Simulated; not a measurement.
# H_i (antibonding, by N) in GaN (F-43m), charge +1

Aim: the structure, spin and electronic states of H_i (antibonding, by N) in GaN (F-43m) with charge +1. The model is a cell of 54 host atoms with 1 H put in.

Calculated with an electronic-structure code; plane-wave PAW DFT, PBE; relaxation and single points of a defect supercell at fixed charge in a uniform background.

## 1. Set-up

The cell holds 55 atoms: 27 Ga, 27 N and 1 H. Cell: a = 9.650 Å, b = 9.650 Å, c = 9.650 Å, α = 60.0°, β = 60.0°, γ = 60.0°. It derives from GaN (space group F-43m). Nearest the centre at fractional (0.461, 0.284, 0.461): H55 at 0.00 Å, N28 at 1.04 Å, Ga45 at 1.90 Å, Ga29 at 1.90 Å, Ga27 at 1.90 Å, N40 at 2.44 Å, N24 at 2.44 Å, N22 at 2.44 Å. The cell carries charge +1.

Structure file:

```xyz
55
Lattice="0.0000 6.8233 6.8233 6.8233 0.0000 6.8233 6.8233 6.8233 0.0000" Properties=species:S:1:pos:R:3 pbc="T T T"
Ga    0.0000    0.0000    0.0000
N     1.1372    1.1372    1.1372
Ga    2.2744    2.2744    0.0000
N     3.4116    3.4116    1.1372
Ga    4.5488    4.5488    0.0000
N     5.6861    5.6861    1.1372
Ga    2.2744    0.0000    2.2744
N     3.4116    1.1372    3.4116
Ga    4.5488    2.2744    2.2744
N     5.6861    3.4116    3.4116
Ga    6.8233    4.5488    2.2744
N     7.9605    5.6861    3.4116
Ga    4.5488    0.0000    4.5488
N     5.6861    1.1372    5.6861
Ga    6.8233    2.2744    4.5488
N     7.9605    3.4116    5.6861
Ga    9.0977    4.5488    4.5488
N    10.2349    5.6861    5.6861
Ga    0.0000    2.2744    2.2744
N     1.1372    3.4116    3.4116
Ga    2.2744    4.5488    2.2744
N     3.4116    5.6861    3.4116
Ga    4.5488    6.8233    2.2744
N     5.6861    7.9605    3.4116
Ga    2.2744    2.2744    4.5488
N     3.4116    3.4116    5.6861
Ga    4.5488    4.5488    4.5488
N     5.6861    5.6861    5.6861
Ga    6.8233    6.8233    4.5488
N     7.9605    7.9605    5.6861
Ga    4.5488    2.2744    6.8233
N     5.6861    3.4116    7.9605
Ga    6.8233    4.5488    6.8233
N     7.9605    5.6861    7.9605
Ga    9.0977    6.8233    6.8233
N    10.2349    7.9605    7.9605
Ga    0.0000    4.5488    4.5488
N     1.1372    5.6861    5.6861
Ga    2.2744    6.8233    4.5488
N     3.4116    7.9605    5.6861
Ga    4.5488    9.0977    4.5488
N     5.6861   10.2349    5.6861
Ga    2.2744    4.5488    6.8233
N     3.4116    5.6861    7.9605
Ga    4.5488    6.8233    6.8233
N     5.6861    7.9605    7.9605
Ga    6.8233    9.0977    6.8233
N     7.9605   10.2349    7.9605
Ga    4.5488    4.5488    9.0977
N     5.6861    5.6861   10.2349
Ga    6.8233    6.8233    9.0977
N     7.9605    7.9605   10.2349
Ga    9.0977    9.0977    9.0977
N    10.2349   10.2349   10.2349
H     5.0847    6.2874    5.0847
```

Screening for the image-charge correction: ε∞ = 6.00, ε0 = 10.56, computed on the host (DFPT, PBEsol, on the r2SCAN cell), and a cell off the functional's own equilibrium shifts the ionic part.

The cell's shortest repeat is 9.6 Å.

## 2. Relaxing the atoms, PBE

Random displacements of about 0.05 Å break the site symmetry at the start, so that the relaxation can reach a distorted minimum if there is one. Forces are taken at the zone centre alone. The cell holds 1 electron fewer than the neutral one, with a uniform background that keeps it neutral on the whole.

qp1.relax_smeared/input.yaml

```yaml
crystal:
  lattice:
    - [0.0, 6.82326035, 6.82326035]
    - [6.82326035, 0.0, 6.82326035]
    - [6.82326035, 6.82326035, 0.0]
  atoms:
    - { symbol: Ga, position: [0.0, 0.0, 0.0] }
    - { symbol: "N", position: [0.08333333, 0.08333333, 0.08333333] }
    - { symbol: Ga, position: [0.0, 0.0, 0.33333333] }
    - { symbol: "N", position: [0.08333333, 0.08333333, 0.41666667] }
    - { symbol: Ga, position: [0.0, 0.0, 0.66666667] }
    - { symbol: "N", position: [0.08333333, 0.08333333, 0.75] }
    - { symbol: Ga, position: [0.0, 0.33333333, 0.0] }
    - { symbol: "N", position: [0.08333333, 0.41666667, 0.08333333] }
    - { symbol: Ga, position: [0.0, 0.33333333, 0.33333333] }
    - { symbol: "N", position: [0.08333333, 0.41666667, 0.41666667] }
    - { symbol: Ga, position: [0.0, 0.33333333, 0.66666667] }
    - { symbol: "N", position: [0.08333333, 0.41666667, 0.75] }
    - { symbol: Ga, position: [0.0, 0.66666667, 0.0] }
    - { symbol: "N", position: [0.08333333, 0.75, 0.08333333] }
    - { symbol: Ga, position: [0.0, 0.66666667, 0.33333333] }
    - { symbol: "N", position: [0.08333333, 0.75, 0.41666667] }
    - { symbol: Ga, position: [0.0, 0.66666667, 0.66666667] }
    - { symbol: "N", position: [0.08333333, 0.75, 0.75] }
    - { symbol: Ga, position: [0.33333333, 0.0, 0.0] }
    - { symbol: "N", position: [0.41666667, 0.08333333, 0.08333333] }
    - { symbol: Ga, position: [0.33333333, 0.0, 0.33333333] }
    - { symbol: "N", position: [0.41666667, 0.08333333, 0.41666667] }
    - { symbol: Ga, position: [0.33333333, 0.0, 0.66666667] }
    - { symbol: "N", position: [0.41666667, 0.08333333, 0.75] }
    - { symbol: Ga, position: [0.33333333, 0.33333333, 0.0] }
    - { symbol: "N", position: [0.41666667, 0.41666667, 0.08333333] }
    - { symbol: Ga, position: [0.33333333, 0.33333333, 0.33333333] }
    - { symbol: "N", position: [0.41666667, 0.41666667, 0.41666667] }
    - { symbol: Ga, position: [0.33333333, 0.33333333, 0.66666667] }
    - { symbol: "N", position: [0.41666667, 0.41666667, 0.75] }
    - { symbol: Ga, position: [0.33333333, 0.66666667, 0.0] }
    - { symbol: "N", position: [0.41666667, 0.75, 0.08333333] }
    - { symbol: Ga, position: [0.33333333, 0.66666667, 0.33333333] }
    - { symbol: "N", position: [0.41666667, 0.75, 0.41666667] }
    - { symbol: Ga, position: [0.33333333, 0.66666667, 0.66666667] }
    - { symbol: "N", position: [0.41666667, 0.75, 0.75] }
    - { symbol: Ga, position: [0.66666667, 0.0, 0.0] }
    - { symbol: "N", position: [0.75, 0.08333333, 0.08333333] }
    - { symbol: Ga, position: [0.66666667, 0.0, 0.33333333] }
    - { symbol: "N", position: [0.75, 0.08333333, 0.41666667] }
    - { symbol: Ga, position: [0.66666667, 0.0, 0.66666667] }
    - { symbol: "N", position: [0.75, 0.08333333, 0.75] }
    - { symbol: Ga, position: [0.66666667, 0.33333333, 0.0] }
    - { symbol: "N", position: [0.75, 0.41666667, 0.08333333] }
    - { symbol: Ga, position: [0.66666667, 0.33333333, 0.33333333] }
    - { symbol: "N", position: [0.75, 0.41666667, 0.41666667] }
    - { symbol: Ga, position: [0.66666667, 0.33333333, 0.66666667] }
    - { symbol: "N", position: [0.75, 0.41666667, 0.75] }
    - { symbol: Ga, position: [0.66666667, 0.66666667, 0.0] }
    - { symbol: "N", position: [0.75, 0.75, 0.08333333] }
    - { symbol: Ga, position: [0.66666667, 0.66666667, 0.33333333] }
    - { symbol: "N", position: [0.75, 0.75, 0.41666667] }
    - { symbol: Ga, position: [0.66666667, 0.66666667, 0.66666667] }
    - { symbol: "N", position: [0.75, 0.75, 0.75] }
    - { symbol: H, position: [0.460735, 0.284462, 0.460735] }
  host:
    repeats: [3, 3, 3]
    atoms:
      - { symbol: Ga, position: [0.0, 0.0, 0.0] }
      - { symbol: "N", position: [0.25, 0.25, 0.25] }
total_charge: 1
basis:
  ecutwfc: 420
  xc_grid: 2
hamiltonian:
  xc: pbe
  pseudopotentials: { kind: paw, paw: { folder: soft_1 } }
kpoints:
  mp_grid: { grid: [1, 1, 1] }
scf:
  occupations: { method: fermi_dirac, width: 0.01 }
  max_iter: 60
output:
  forces: true
  charged_corrections:
    epsilon: 6.0
    static_epsilon: 10.56
    defect_position: [0.460735, 0.284462, 0.460735]
relax:
  f_tol: 0.01
  max_steps: 80
  random_displacement: { amplitude: 0.05, seed: 87 }
checkpoint:
  write: "../qp1.relax_smeared.run"
  compress: false
  write_wavefunctions: true
  write_every: 100000
```

Started as:

```sh
> dft run input.yaml --threads 4 --pin off --max-ram 7536MiB --backend cpu --events-out ev --progress --plain --runs-dir out
```

Numbers of over 12 decimals in the logs are rounded to 6 here.

What it wrote:

```text
[... repeated set-up lines and file paths are left out, and long positions are rounded to six places ...]
Engine: dft, aarch64-unknown-linux-gnu
Pseudopotentials: kind: paw
Pseudopotential: Ga, paw, valence charge 13, recommended cutoff 420 eV (normal), soft_1/Ga.paw
Pseudopotential: N, paw, valence charge 5, recommended cutoff 420 eV (normal), soft_1/N.paw
Pseudopotential: H, paw, valence charge 1, recommended cutoff 420 eV (normal), soft_1/H.paw
Functional definition: PBE
  parameter kappa = 0.804
  parameter beta = 0.066725
  exchange = pbe_x(kappa = kappa, mu = beta*pi^2/3)
  correlation = pbe_c(beta = beta)
Crystal: 55 atoms, lattice volume = 635.339 Å³
Basis set: ecut = 420 eV, 12387 PW (Γ), exchange–correlation on 144×144×144 points (8 copies of the dense FFT grid, shifted against one another)
Bands: 298, of which v1, the nominal top of the filled ones, is band 243 counted from 1 (242 counted from 0)
Symmetry: 1 space group operations
k-points: 1
Non-local potential: Ga, projectors of the file, l = 0: 2, l = 1: 2, l = 2: 3, l = 3: 1
Non-local potential: N, projectors of the file, l = 0: 2, l = 1: 2, l = 2: 1
Non-local potential: H, projectors of the file, l = 0: 2, l = 1: 1
PAW form: soft (Blöchl's): semilocal exchange-correlation on the pseudo side does not see the compensation charge
PAW one-centre angular grid: Ga, 590 points (default); XC on 64 Gauss nodes
PAW one-centre angular grid: N, 110 points (default); XC on 64 Gauss nodes
PAW one-centre angular grid: H, 110 points (default); XC on 64 Gauss nodes
Initial density: superposition of atomic densities (chi_scale 0.1, normalization cell, long waves kept (reshape's long-wave potential 0.03 eV rms))
Initial wavefunctions: pseudopotential atomic-orbital guess
Functional: x = pbe(κ = 0.804, μ = 0.219515), c = pbe(β = 0.066725)
SCF iter   1: F=—  HF=-112571.928958 eV  |F-HF|=—  |Δ(HF+E_count)|=         —  Δρ=1.21e-1  dr2=7.95e1  ethr=3.10e-3  ⟨swp⟩=5.0  Hψ=993  notcnv=0  defer=4
preconditioner: auto → Resta (q_TF=auto, 2.609 Å⁻¹)  ε∞=4.8  [insulator: Δε(μ)=2.322 eV  Ē_g=16.715 eV  σ=0.010 eV  W_gap=1.00  n_scr=180 (ndim 8)  ℏωp=32.5 eV  f_vac=0.000  D(μ)=0.00/eV (n_scr^D=0)  ε∞_Penn≈4.8]
SCF iter   2: F=—  HF=-112551.082897 eV  |F-HF|=—  |Δ(HF+E_count)|=    2.08e1  Δρ=5.04e-2  dr2=9.25e0  ethr=3.10e-3  ⟨swp⟩=3.0  Hψ=594  notcnv=0  defer=50
SCF iter   3: F=—  HF=-112549.157118 eV  |F-HF|=—  |Δ(HF+E_count)|=    1.93e0  Δρ=1.98e-2  dr2=1.69e0  ethr=1.90e-3  ⟨swp⟩=2.0  Hψ=348  notcnv=0  defer=50
SCF iter   4: F=—  HF=-112548.977989 eV  |F-HF|=—  |Δ(HF+E_count)|=   1.79e-1  Δρ=3.21e-3  dr2=6.94e-2  ethr=3.48e-4  ⟨swp⟩=5.0  Hψ=498  notcnv=0  defer=50
SCF iter   5: F=—  HF=-112549.052663 eV  |F-HF|=—  |Δ(HF+E_count)|=   7.47e-2  Δρ=3.03e-3  dr2=2.64e-2  ethr=1.43e-5  ⟨swp⟩=3.0  Hψ=500  notcnv=0  defer=50
SCF iter   6: F=—  HF=-112549.026450 eV  |F-HF|=—  |Δ(HF+E_count)|=   2.62e-2  Δρ=3.71e-4  dr2=4.97e-4  ethr=5.43e-6  ⟨swp⟩=4.0  Hψ=500  notcnv=0  defer=50
SCF iter   7: F=—  HF=-112549.028361 eV  |F-HF|=—  |Δ(HF+E_count)|=   1.91e-3  Δρ=1.16e-4  dr2=5.72e-5  ethr=1.02e-7  ⟨swp⟩=2.0  Hψ=546  notcnv=0  defer=50
SCF iter   8: F=—  HF=-112549.028526 eV  |F-HF|=—  |Δ(HF+E_count)|=   1.65e-4  Δρ=4.99e-5  dr2=9.92e-6  ethr=1.18e-8  ⟨swp⟩=2.0  Hψ=491  notcnv=0  defer=50
SCF iter   9: F=—  HF=-112549.028522 eV  |F-HF|=—  |Δ(HF+E_count)|=   3.76e-6  Δρ=2.26e-5  dr2=2.32e-6  ethr=5.14e-10  ⟨swp⟩=5.0  Hψ=1167  notcnv=0
SCF iter  10: F=-112549.028522 eV  HF=-112549.028522 eV  |F-HF|=5.20e-8  |Δ(HF+E_count)|=   1.81e-7  Δρ=5.98e-6  dr2=2.52e-7  ethr=4.77e-10  ⟨swp⟩=4.0  Hψ=949  notcnv=0
SCF 1 converged in 10 iterations: F = -112549.028522 eV  dr2 = 2.52e-7
  greatest PAW one-centre occupation: 0.996 electrons in one spin orbital (limit 2), on the Ga atom at site 28 (counted from 0), in its partial waves of l = 2
relax step   1: F+E_penalty+E_count = -112549.02852183 eV  Δ(F+E_penalty+E_count) = +0.000e0 eV  max|allowed force component| = 2.557e0 eV/Å  Δτ_max = 0.0000 Å  (10 SCF iters, dr2 threshold 2.50e-6 eV, accepted)
[... the SCF cycles and remarks between the steps are left out from here to the last step ...]
relax step   2: F+E_penalty+E_count = -112550.54731142 eV  Δ(F+E_penalty+E_count) = -1.519e0 eV  max|allowed force component| = 1.222e0 eV/Å  Δτ_max = 0.1186 Å  (6 SCF iters, dr2 threshold 1.00e-4 eV, accepted)
relax step   3: F+E_penalty+E_count = -112550.95834855 eV  Δ(F+E_penalty+E_count) = -4.110e-1 eV  max|allowed force component| = 2.806e-1 eV/Å  Δτ_max = 0.0712 Å  (6 SCF iters, dr2 threshold 9.34e-5 eV, accepted)
relax step   4: F+E_penalty+E_count = -112551.02202560 eV  Δ(F+E_penalty+E_count) = -6.368e-2 eV  max|allowed force component| = 4.983e-1 eV/Å  Δτ_max = 0.1037 Å  (6 SCF iters, dr2 threshold 4.92e-6 eV, accepted)
relax step   5: F+E_penalty+E_count = -112551.04261915 eV  Δ(F+E_penalty+E_count) = -2.059e-2 eV  max|allowed force component| = 2.889e-1 eV/Å  Δτ_max = 0.0503 Å  (5 SCF iters, dr2 threshold 1.55e-5 eV, accepted)
relax step   6: F+E_penalty+E_count = -112551.05259426 eV  Δ(F+E_penalty+E_count) = -9.975e-3 eV  max|allowed force component| = 3.054e-2 eV/Å  Δτ_max = 0.0488 Å  (5 SCF iters, dr2 threshold 2.80e-5 eV, accepted)
relax step   7: F+E_penalty+E_count = -112551.05259561 eV  Δ(F+E_penalty+E_count) = -1.348e-6 eV  max|allowed force component| = 3.022e-2 eV/Å  Δτ_max = 0.0000 Å  (4 SCF iters, accepted)
relax step   8: F+E_penalty+E_count = -112551.05402919 eV  Δ(F+E_penalty+E_count) = -1.434e-3 eV  max|allowed force component| = 1.194e-2 eV/Å  Δτ_max = 0.0267 Å  (7 SCF iters, accepted)
SCF iter   1: F=—  HF=-112551.053683 eV  |F-HF|=—  |Δ(HF+E_count)|=         —  Δρ=2.92e-4  dr2=2.59e-4  ethr=5.53e-7  ⟨swp⟩=4.0  Hψ=734  notcnv=0  defer=49
SCF iter   2: F=—  HF=-112551.053638 eV  |F-HF|=—  |Δ(HF+E_count)|=   4.54e-5  Δρ=1.46e-4  dr2=6.66e-5  ethr=5.33e-8  ⟨swp⟩=2.0  Hψ=544  notcnv=0  defer=49
SCF iter   3: F=—  HF=-112551.054082 eV  |F-HF|=—  |Δ(HF+E_count)|=   4.44e-4  Δρ=2.53e-5  dr2=3.42e-6  ethr=1.37e-8  ⟨swp⟩=3.0  Hψ=491  notcnv=0  defer=49
SCF iter   4: F=—  HF=-112551.054082 eV  |F-HF|=—  |Δ(HF+E_count)|=   2.21e-7  Δρ=9.80e-6  dr2=6.35e-7  ethr=7.04e-10  ⟨swp⟩=3.0  Hψ=493  notcnv=0  defer=49
SCF iter   5: F=—  HF=-112551.054082 eV  |F-HF|=—  |Δ(HF+E_count)|=   1.03e-8  Δρ=4.20e-6  dr2=1.27e-7  ethr=1.31e-10  ⟨swp⟩=2.0  Hψ=492  notcnv=0  defer=49
SCF iter   6: F=-112551.054082 eV  HF=-112551.054082 eV  |F-HF|=1.75e-10  |Δ(HF+E_count)|=   1.38e-8  Δρ=1.17e-6  dr2=9.62e-9  ethr=2.06e-11  ⟨swp⟩=4.0  Hψ=974  notcnv=0
SCF 9 converged in 6 iterations: F = -112551.054082 eV  dr2 = 9.62e-9
relax step   9: F+E_penalty+E_count = -112551.05408151 eV  Δ(F+E_penalty+E_count) = -5.232e-5 eV  max|allowed force component| = 5.803e-4 eV/Å  Δτ_max = 0.0052 Å  (6 SCF iters, accepted)
NSCF: frozen V_eff on 1 k-points
the band table was solved once a step of the walk had ended and its energy, with any forces and stress, was formed, with the checks that follow a solve (1168 applications of the Hamiltonian). They found nothing against the state; [...]
SCF converged after 6 iterations
Free energy (F): -112551.054082 eV
Harris-Foulkes:  -112551.054082 eV  (|F-HF|=1.75e-10)
Internal energy: -112551.054082 eV  (E = F + TS)
E sigma→0 (E₀):  -112551.054082 eV
Fermi energy:    10.131033 eV
--- Per-component energies (eV) ---
  E_band       = -301.566707
  E_kinetic    = 6505.154050
  E_local      = -38880.631823  (includes V_loc(G=0)·N_el)
  E_nonlocal   = -1473.719755
  E_hartree    = 24437.120952
  E_xc         = -3290.350829
  E_vxc        = -3519.632722  (∫ρ·V_xc dr)
  E_paw        = -57382.532612  (= ΣΔE_a)
  E_vpaw       = -11806.999391  (= ΣTr[D̂ρ^β])
  E_aug_tail   = 0.019355  (compensation charges beyond the density's cutoff)
  E_ewald      = -42466.113419
  E_smearing   = -0.000000  (= −TS)
  E_closure    = 0.000000  (closes the sum)
  E_deformation_potential = 17.538185  (in the stress; not in F)
  Σ components = -112551.054082   (vs F -112551.054082, Δ=0.00e0)
--- Forces (eV/Å), atoms counted from 1 ---
  atom   1  Ga     0.00005198     0.00017365     0.00006323
  atom   2  N      0.00001495     0.00007051     0.00006144
  [... 19 atoms left out ...]
  atom  22  N     -0.00003749    -0.00012941    -0.00000214
  atom  23  Ga    -0.00009554    -0.00001761     0.00018145
  atom  24  N      0.00017578     0.00004260    -0.00004397
  [... 2 atoms left out ...]
  atom  27  Ga    -0.00016292    -0.00016215    -0.00014433
  atom  28  N     -0.00052674     0.00044402    -0.00058030
  atom  29  Ga     0.00022397     0.00009426    -0.00007082
  [... 10 atoms left out ...]
  atom  40  N     -0.00004033    -0.00001119     0.00013699
  atom  41  Ga    -0.00006489    -0.00013014     0.00003840
  [... 3 atoms left out ...]
  atom  45  Ga    -0.00019361     0.00013194     0.00019049
  [... 9 atoms left out ...]
  atom  55  H     -0.00040779     0.00041810    -0.00039986
  max |Σ_I F_I| component: 4.46e-6 eV/Å
--- Charged-cell corrections in eV (Makov–Payne, q = +1.000 e, ε = 10.560) ---
  F (periodic)     = -112551.054082  (uncorrected; the corrections below are reported, never added to it)
  E_corr1          = +0.229067  (monopole, q²α_M/2εL)
  F Makov-Payne    = -112550.825015  (F + E_corr1; no measured alignment; for a localised charge, not one spread in a band: unchecked)
  no potential alignment in this run, which stands beside a crystal: run the host's input off dft write-host-input, and read the two finished runs by dft place-levels (neither reads a slab, a wire or a sheet, whose cell leaves a vacuum)
--- Band table (eV) ---
  k-point 0: bands = ["-7.0215", "-6.2781", "-5.8560", "-5.8423", [... 290 left out ...] "17.9192", "17.9266", "18.8510", "19.3035"]
--- Relaxed structure (9 steps of the walk, 9 accepted, 0 SCFs on fresh bases) ---
  F+E_penalty+E_count = -112551.05408151 eV   max|allowed force component| = 5.803e-4 eV/Å
  atoms:
    - { symbol: Ga, position: [-0.001301, 0.001261, -0.000344] }
    - { symbol: N, position: [0.082938, 0.083024, 0.083894] }
    [... 19 atoms left out ...]
    - { symbol: N, position: [0.415077, 0.082884, 0.416034] }
    - { symbol: Ga, position: [0.330497, 0.000328, 0.667965] }
    - { symbol: N, position: [0.415077, 0.082883, 0.752761] }
    [... 2 atoms left out ...]
    - { symbol: Ga, position: [0.325219, 0.332728, 0.326176] }
    - { symbol: N, position: [0.430634, 0.372942, 0.431590] }
    - { symbol: Ga, position: [0.325220, 0.332727, 0.682631] }
    [... 10 atoms left out ...]
    - { symbol: N, position: [0.751804, 0.082883, 0.416034] }
    - { symbol: Ga, position: [0.667007, 0.000329, 0.667965] }
    [... 3 atoms left out ...]
    - { symbol: Ga, position: [0.681674, 0.332728, 0.326177] }
    [... 9 atoms left out ...]
    - { symbol: H, position: [0.474035, 0.242737, 0.474991] }
```

Wall time 35 s (4 threads of Arm Neoverse V2, shared host); peak memory 1 GiB; 2.2 min of CPU time.

The steps of the relaxation:

| step | energy less that of the first step (eV) | largest force component (eV/Å) |
| --- | --- | --- |
| 1 | 0.0000 | 2.5569 |
| 2 | -1.5188 | 1.2222 |
| 3 | -1.9298 | 0.2806 |
| 4 | -1.9935 | 0.4983 |
| 5 | -2.0141 | 0.2889 |
| 6 | -2.0241 | 0.0305 |
| 7 | -2.0241 | 0.0302 |
| 8 | -2.0255 | 0.0119 |
| 9 | -2.0256 | 0.0006 |

The atoms that moved most (Å, from the sites as typed, ahead of the random displacement, the mean shift of all atoms taken out):

| atom | dx | dy | dz | length |
| --- | --- | --- | --- | --- |
| N28 | -0.197 | 0.197 | -0.197 | 0.341 |
| H55 | -0.188 | 0.188 | -0.188 | 0.325 |
| Ga33 | 0.115 | -0.115 | 0.115 | 0.199 |
| Ga29 | 0.105 | 0.053 | -0.053 | 0.129 |
| Ga27 | -0.053 | -0.105 | -0.053 | 0.129 |
| Ga45 | -0.053 | 0.053 | 0.105 | 0.129 |
| N10 | 0.014 | -0.022 | -0.001 | 0.026 |
| N46 | 0.014 | 0.001 | 0.022 | 0.026 |

The largest force component ends at 0.0006 eV/Å, within the tolerance of 0.01 eV/Å. The energy fell by 2.03 eV, counted from the randomly displaced start.

Neighbours of H55 at the end:

| atom | distance (Å) |
| --- | --- |
| N28 | 1.026 |
| Ga27 | 2.109 |
| Ga45 | 2.109 |
| Ga29 | 2.109 |
| N22 | 2.260 |
| N40 | 2.260 |
| N24 | 2.260 |
| Ga39 | 2.676 |
| Ga23 | 2.676 |
| Ga41 | 2.676 |

(Continued in part 2 of 2.)

[Logs are printed without paths, hosts, clocks, repeated set-up lines and the standing remarks that a program may print on its own settings, such as how far it seeks lower states.]

[Hosts, paths, dates, database ids (printed as entryN), source tags and the programs' standing remarks are cut or masked in the printed files.]

[A defect's name tells the site on which it was built; relaxed atoms can leave that site.]

[For some hosts the program warned that the k-mesh of the response run may be too coarse for force constants and the static dielectric constant; such warnings are not shown here.]
